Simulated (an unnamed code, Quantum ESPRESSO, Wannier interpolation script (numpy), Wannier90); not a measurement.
# Turning the moments of 1T FeS2 monolayer

The moments of 1T FeS2 monolayer are set along different axes. Does the Hall vector follow them, and does its size change?

Method: PBE, plane waves, spinors with spin–orbit coupling; Wannier interpolation on the unnamed code's states.

## Step 1: Starting point

The cell holds 3 atoms: 1 Fe and 2 S. Cell: a = 3.252 Å, b = 3.252 Å, c = 15.740 Å, α = 90.0°, β = 90.0°, γ = 120.0°. own sheet built from covalent radii, 13 A of vacuum; start for a relaxation. Vacuum lies along c.

 

## Step 2: Coarse relaxation

The built sheet is only a guess, so atoms and in-plane cell are relaxed first, cheaply: no spin–orbit coupling and a coarse mesh. The height of the cell is held.

input.yaml reads:

```yaml
crystal:
  lattice:
    - [3.25164, 0.0, 0.0]
    - [-1.62582, 2.816003, 0.0]
    - [0.0, 0.0, 15.74]
  atoms:
    - { symbol: Fe, position: [0.0, 0.0, 0.5], spin: 4.0 }
    - { symbol: S, position: [0.33333333, 0.66666667, 0.58688119] }
    - { symbol: S, position: [0.66666667, 0.33333333, 0.41311881] }
magnetization:
  spin_polarized: true
kpoints:
  mp_grid: { grid: [6, 6, 1] }
scf:
  occupations: { method: fermi_dirac, width: 0.05 }
  max_iter: 100
hamiltonian:
  xc: pbe
relax:
  adjacent_minimum: "off"
  f_tol: 0.05
  max_steps: 40
  cell: { fix: [c, alpha, beta] }
```

The run is started by

```console
$ dft run input.yaml --threads 4 --pin off --max-ram 10240MiB --backend cpu --events-out ev --progress --plain --runs-dir out
```

Numbers of over 12 decimals in the logs are rounded to 6 here.

Output:

```text
Engine: dft, aarch64-unknown-linux-gnu
Pseudopotentials: kind: paw
Pseudopotential: Fe, paw, valence charge 16, recommended cutoff 420 eV (normal), Fe.paw
Pseudopotential: S, paw, valence charge 6, recommended cutoff 420 eV (normal), S.paw
Functional definition: PBE
  parameter kappa = 0.804
  parameter beta = 0.066725
[...]
F+E_penalty+E_count = -6285.57733721 eV   max|allowed force component| = 1.037e-2 eV/Å   (the final SCF, on the basis selected at the relaxed cell)
  cell:  # Å, volume = 139.0322 Å³
    - [3.193670, 0, 0]
    - [-1.596835, 2.765799, 0]
    - [0, 0, 15.74]
  atoms:
    - { symbol: Fe, position: [0, 0, 0.5] }
    - { symbol: S, position: [0.333333, 0.666667, 0.584620] }
    - { symbol: S, position: [0.666667, 0.333333, 0.415380] }
[key lines of the parts left out:]
SCF converged after 8 iterations
Magnetization: 1.7469 μB (14.8734 up, 13.1266 down)
Free energy (F): -6285.577337 eV
Fermi energy:    -0.290535 eV
P = ⅓ Tr σ = 0.0067 GPa (0.067 kbar)
```

The job ended after 4.9 s (4 threads of Arm Neoverse V2, shared host; peak memory 0.42 GiB; 16 s of CPU time).

Relaxation path:

```
step  energy less that of the first step (eV)  largest force component (eV/Å)  pressure (GPa)  volume (Å³)
   1                                   0.0000                          0.7105           -2.05       144.13
   2                                  -0.0492                          0.2175           -0.83       142.23
   3                                  -0.0586                          0.0455            0.02       139.58
   4                                  -0.0591                          0.0103            0.01       139.03
  5*                                  -0.0588                          0.0104            0.01       139.03
```

Relaxation steps marked * repeat the geometry before them on a plane-wave basis chosen anew for their cell, so energy and pressure can jump there.

The run keeps the 12 symmetry operations that it works with, so distortions that break them were not tested.

```
cell as run  before  after  change
      a (Å)   3.252  3.194  -1.8 %
      b (Å)   3.252  3.194  -1.8 %
```

The atoms that moved most (Å, along periodic axes as changes of fractional coordinates times the final cell, across vacuum about the mean position):

```
atom     dx     dy      dz  length
  S2  0.000  0.000  -0.036   0.036
  S3  0.000  0.000   0.036   0.036
```

The relaxed structure:

```
Fe S
1.0
     3.19367    0.00000    0.00000
    -1.59683    2.76580    0.00000
     0.00000    0.00000   15.74000
Fe S
1 2
Direct
  0.00000 0.00000 0.50000
  0.33333 0.66667 0.58462
  0.66667 0.33333 0.41538
```

## Step 3: Relaxation

A finer mesh and a tighter force limit carry the relaxation on; a new start also renews the basis for the changed cell.

input.yaml, the sections that differ from step 2:

```yaml
crystal:
  lattice:
    - [3.1936695151, 0.0, 0.0]
    - [-1.5968347575, 2.7657989314, 0.0]
    - [0.0, 0.0, 15.74]
  atoms:
    - { symbol: Fe, position: [0.0, 0.0, 0.5], spin: 4.0 }
    - { symbol: S, position: [0.3333333333, 0.6666666667, 0.5846201504] }
    - { symbol: S, position: [0.6666666667, 0.3333333333, 0.4153798496] }
kpoints:
  mp_grid: { grid: [9, 9, 1] }
relax:
  adjacent_minimum: "off"
  f_tol: 0.01
  max_steps: 60
  cell: { fix: [c, alpha, beta] }
# magnetization, scf, hamiltonian: as in step 2
```

Output:

```text
[...]
Crystal: 3 atoms, lattice volume = 139.032 Å³
Basis set: ecut = 420 eV, 2753 PW (Γ), exchange–correlation on 48×48×216 points (8 copies of the dense FFT grid, shifted against one another)
Bands: 20, of which v1, the nominal top of the filled ones, is band 14 counted from 1 (13 counted from 0)
Symmetry: 12 space group operations
[...]
P = ⅓ Tr σ = -0.0114 GPa (-0.114 kbar)
--- Relaxed structure (3 steps of the walk, 3 accepted, 1 SCFs on fresh bases) ---
[...]
cell:  # Å, volume = 139.5302 Å³
    - [3.199384, -2.8919228455053677e-11, 0]
    - [-1.599692, 2.770748, 0]
    - [0, 0, 15.74]
  atoms:
    - { symbol: Fe, position: [0, 0, 0.5] }
    - { symbol: S, position: [0.333333, 0.666667, 0.584532] }
    - { symbol: S, position: [0.666667, 0.333333, 0.415468] }
[key lines of the parts left out:]
SCF converged after 9 iterations
Magnetization: 1.8110 μB (14.9055 up, 13.0945 down)
Free energy (F): -6285.582898 eV
Fermi energy:    -0.327163 eV
```

It took 5.3 s on 4 threads; peak memory 0.46 GiB.

Step by step:

```
step  energy less that of the first step (eV)  largest force component (eV/Å)  pressure (GPa)  volume (Å³)
   1                                   0.0000                          0.0109            0.09       139.03
   2                                  -0.0001                          0.0101            0.04       139.38
   3                                  -0.0001                          0.0056           -0.01       139.53
  4*                                  -0.0002                          0.0056           -0.01       139.53
```

Relaxation steps marked * repeat the geometry before them on a plane-wave basis chosen anew for their cell, so energy and pressure can jump there.

The run keeps the 12 symmetry operations that it works with, so distortions that break them were not tested.

```
cell as run  before  after  change
      a (Å)   3.194  3.199  +0.2 %
      b (Å)   3.194  3.199  +0.2 %
```

The relaxed structure:

```cif
data_structure
_symmetry_space_group_name_H-M 'P 1'
_symmetry_Int_Tables_number 1
_cell_length_a 3.1994
_cell_length_b 3.1994
_cell_length_c 15.7400
_cell_angle_alpha 90.000
_cell_angle_beta 90.000
_cell_angle_gamma 120.000
_cell_volume 139.53
loop_
_atom_site_label
_atom_site_type_symbol
_atom_site_fract_x
_atom_site_fract_y
_atom_site_fract_z
_atom_site_occupancy
Fe1 Fe 0.00000 0.00000 0.50000 1
S2 S 0.33333 0.66667 0.58453 1
S3 S 0.66667 0.33333 0.41547 1
```

The relaxations use PAW potentials, the runs below norm-conserving ones.

## Step 4: Self-consistent run, the unnamed code

Anomalous and spin Hall currents need spin–orbit coupling here, so the states are spinors from the start. The run fixes the density and the energy scale for the windows of the Wannier step. With the coupling on, the direction of the moments lowers the symmetry and decides which components may be finite. A path through the zone is solved too, as a test for the model.

Starting order: parallel moments, majority spin along (0.00, 0.00, 1.00).

input.yaml reads:

```yaml
crystal:
  lattice:
    - [3.199383901, 0.0, 0.0]
    - [-1.5996919505, 2.7707477348, 0.0]
    - [0.0, 0.0, 15.74]
  atoms:
    - { symbol: Fe, position: [0.0, 0.0, 0.5], spin: 4.0, spin_axis: [0.0, 0.0, 1.0] }
    - { symbol: S, position: [0.3333333333, 0.6666666667, 0.5845316685] }
    - { symbol: S, position: [0.6666666667, 0.3333333333, 0.4154683315] }
kpoints:
  mp_grid: { grid: [8, 8, 1] }
  band_path:
    path:
      - [0.0, 0.0, 0.0]
      - [0.5, 0.0, 0.0]
      - [0.3333333333, 0.3333333333, 0.0]
      - [0.0, 0.0, 0.0]
    npoints: 15
scf:
  occupations: { method: fermi_dirac, width: 0.05 }
  n_extra_bands: 10
  max_iter: 120
hamiltonian:
  xc: pbe
  pseudopotentials: { kind: nc_fr }
magnetization:
  noncollinear: true
  spin_orbit: true
basis:
  ecutwfc: 980.0
output:
  write_bands: true
  eigenvalues: true
checkpoint:
  write: ck
```

Output:

```text
Warning: basis.ecutwfc = 980 eV is below the records' recommended 1224.512381 eV, and the density's cutoff is lower with it unless basis.ecutrho_ratio is high enough to keep the records' density cutoff: compare with a run at a higher cutoff
[...]
Crystal: 3 atoms, lattice volume = 139.530 Å³
Basis set: ecut = 980 eV, 9723 PW (Γ)
[...]
k-point 0: bands = [... 24 lower, -1.1153, -0.3568, -0.1252, -0.0410, -0.0388, 0.0451, 1.8672, 1.9002, ... 6 higher]
  k-point 1: bands = [... 24 lower, -1.4778, -0.7297, -0.6647, -0.2085, 0.1886, 0.2378, 1.0622, 1.7114, ... 6 higher]
  k-point 2: bands = [... 24 lower, -1.5807, -1.2976, -0.9729, -0.7224, 0.2139, 0.2882, 0.4636, 1.2762, ... 6 higher]
  k-point 9: bands = [... 24 lower, -2.3055, -1.8048, -1.6264, -0.4232, -0.0164, 0.0811, 0.4299, 0.9189, ... 6 higher]
[key lines of the parts left out:]
SCF converged after 20 iterations
Magnetization: |M| = 1.8203 μB,  M = (+0.0000, -0.0000, +1.8203) μB
Free energy (F): -4011.566283 eV
Fermi energy:    -0.238760 eV
```

Elapsed: 52 s, on 4 threads; peak memory 1.6 GiB; 3.4 min of CPU time.

This step gave:

```
Fermi energy  : -0.2388 eV
magnetization : 1.820 μB
```

The run ends ferromagnetic, in the typed pattern.

The cutoff lies under the one recommended for these potentials, to save time; total energies need not be converged at it.

## Step 5: Topological invariants

The run restarts from the converged density, follows the filled states over planes of the zone, and reads parities where the symmetry of the state allows it.

input.yaml, the sections that differ from step 4:

```yaml
kpoints:
  mp_grid: { grid: [8, 8, 1] }
checkpoint:
  read: ck
output:
  topological_invariants: true
# crystal, scf, hamiltonian, magnetization, basis: as in step 4
```

Output:

```text
[...]
Crystal: 3 atoms, lattice volume = 139.530 Å³
Basis set: ecut = 980 eV, 9723 PW (Γ)
Bands: 38, of which v1, the nominal top of the filled ones, is band 28 counted from 1 (27 counted from 0)
Symmetry: 6 space group operations + 6 with time reversal
[...]
k-points: 10 of 64 (time reversal used)
[...]
smallest direct gap kept (no minimum is searched for): 0.0022 eV, known to 6.4e-4 eV, at k = (0.0000, 0.0000, 0.0000) in reciprocal vectors
  plane       C
  k3 = 0      –   in a cell that reaches it, or an image of one, bands 28 and 29 are not found separated: smallest gap kept 0.0022 eV, known to 6.4e-4 eV, at k = (0.0000, 0.0000, 0.0000) in reciprocal vectors
[key lines of the parts left out:]
Converged-ψ floor refinement (derivative, response, wavefunction or occupation consumer): ⟨swp⟩=11.0  Hψ=1871  notcnv=0
SCF converged after 3 iterations
Magnetization: |M| = 1.8203 μB,  M = (+0.0000, +0.0000, +1.8203) μB
Free energy (F): -4011.566283 eV
Fermi energy:    -0.238728 eV
```

It took 34 s on 4 threads; peak memory 1.6 GiB; 2.2 min of CPU time.

Planes of the zone:

```
normal   place                         result
    b3  centre  bands touch or are unresolved
```

The lowest 28 bands and the next ones touch, or come too close for this mesh to tell, so no index of the whole zone is read.

## Step 6: Wannier functions

Hall sums need up to millions of k-points, far too many to solve directly. Wannier functions carry the Hamiltonian from a coarse mesh to any point. States in the frozen window are kept exactly on the mesh, and the wide outer window gives the s and p orbitals states to project on.

Trial orbitals: Fe 4s, Fe 3d, S 3s and S 3p (28 spinor functions). The windows are counted from the Fermi energy of the run before: outer to 12.0 eV above it, frozen to 3.0 eV.

input.yaml, the sections that differ from step 5:

```yaml
checkpoint:
  read: ck
  post_process_only: true
output:
  wannier:
    kmesh: [5, 5, 1]
    projections:
      - { species: Fe, l: s, shell: 4 }
      - { species: Fe, l: d, shell: 3 }
      - { species: S, l: s, shell: 3 }
      - { species: S, l: p, shell: 3 }
    seedname: w
    disentanglement:
      window: [-15.36, 11.75]
      frozen_window: [-15.36, 2.76]
      conv_tol: 1.0e-07
      mix: 1.0
    minimise: true
    conv_tol: 1.0e-05
    max_iter: 1500
    write_tb: true
    ahc: { kmesh: [15, 15, 1], sigma_tolerance_s_per_cm: 50.0 }
# crystal, kpoints, scf, hamiltonian, magnetization, basis: as in step 5
```

Output:

```text
[...]
Crystal: 3 atoms, lattice volume = 139.530 Å³
Basis set: ecut = 980 eV, 9723 PW (Γ)
Bands: 38, of which v1, the nominal top of the filled ones, is band 28 counted from 1 (27 counted from 0)
Symmetry: 6 space group operations + 6 with time reversal
[...]
k-points: 10 of 64 (time reversal used)
Projection manifold: j_resolved (fully-relativistic pseudo-atomic orbitals)
[...]
WARN: <dir> 108 periodic images of 108 elements of H(R) lie 4.88e-4 to 1.95e-3 Å beyond their element's nearest image, near the 9.77e-4 Å window within which an element is shared among its images; whether they share it moves the interpolated H(k) by 3.9e-3 eV (Frobenius norm, root mean square over the Brillouin zone); at the model's own mesh points H(k) does not change
[key lines of the parts left out:]
Magnetization: |M| = 1.8203 μB,  M = (+0.0000, -0.0000, +1.8203) μB
Free energy (F): -4011.566283 eV
Fermi energy:    -0.238760 eV
```

The job ended after 36 s (4 threads; peak memory 1.3 GiB; 2.3 min of CPU time).

Numbers from this step:

| Quantity | Value |
| --- | --- |
| gauge-invariant spread | 25.76 Å² |
| total spread | 31.67 Å² |
| line searches of the spread | 47 |
| subspace iterations | 801 |

The run warns that some states missed the solver's threshold; the test on the path below shows whether that reached the model.

[end of part 1 of 2]

[Logs and program files are shortened in this print: banners, set-up blocks, solver, clock and traceback lines can be left out without a mark of their own.]

[Logs are printed without paths, hosts, clocks, repeated set-up lines and the standing remarks that a program may print on its own settings, such as how far it seeks lower states.]

[Hosts, paths, dates, database ids (printed as entryN), source tags and the programs' standing remarks are cut or masked in the printed files.]

[Where a cell is said to come from a database of computed structures, the database is the Materials Project.]

[Lattice constants of own cells that a recipe calls measured were typed without a cited source.]

[This study's Quantum ESPRESSO runs used version 7.5.]
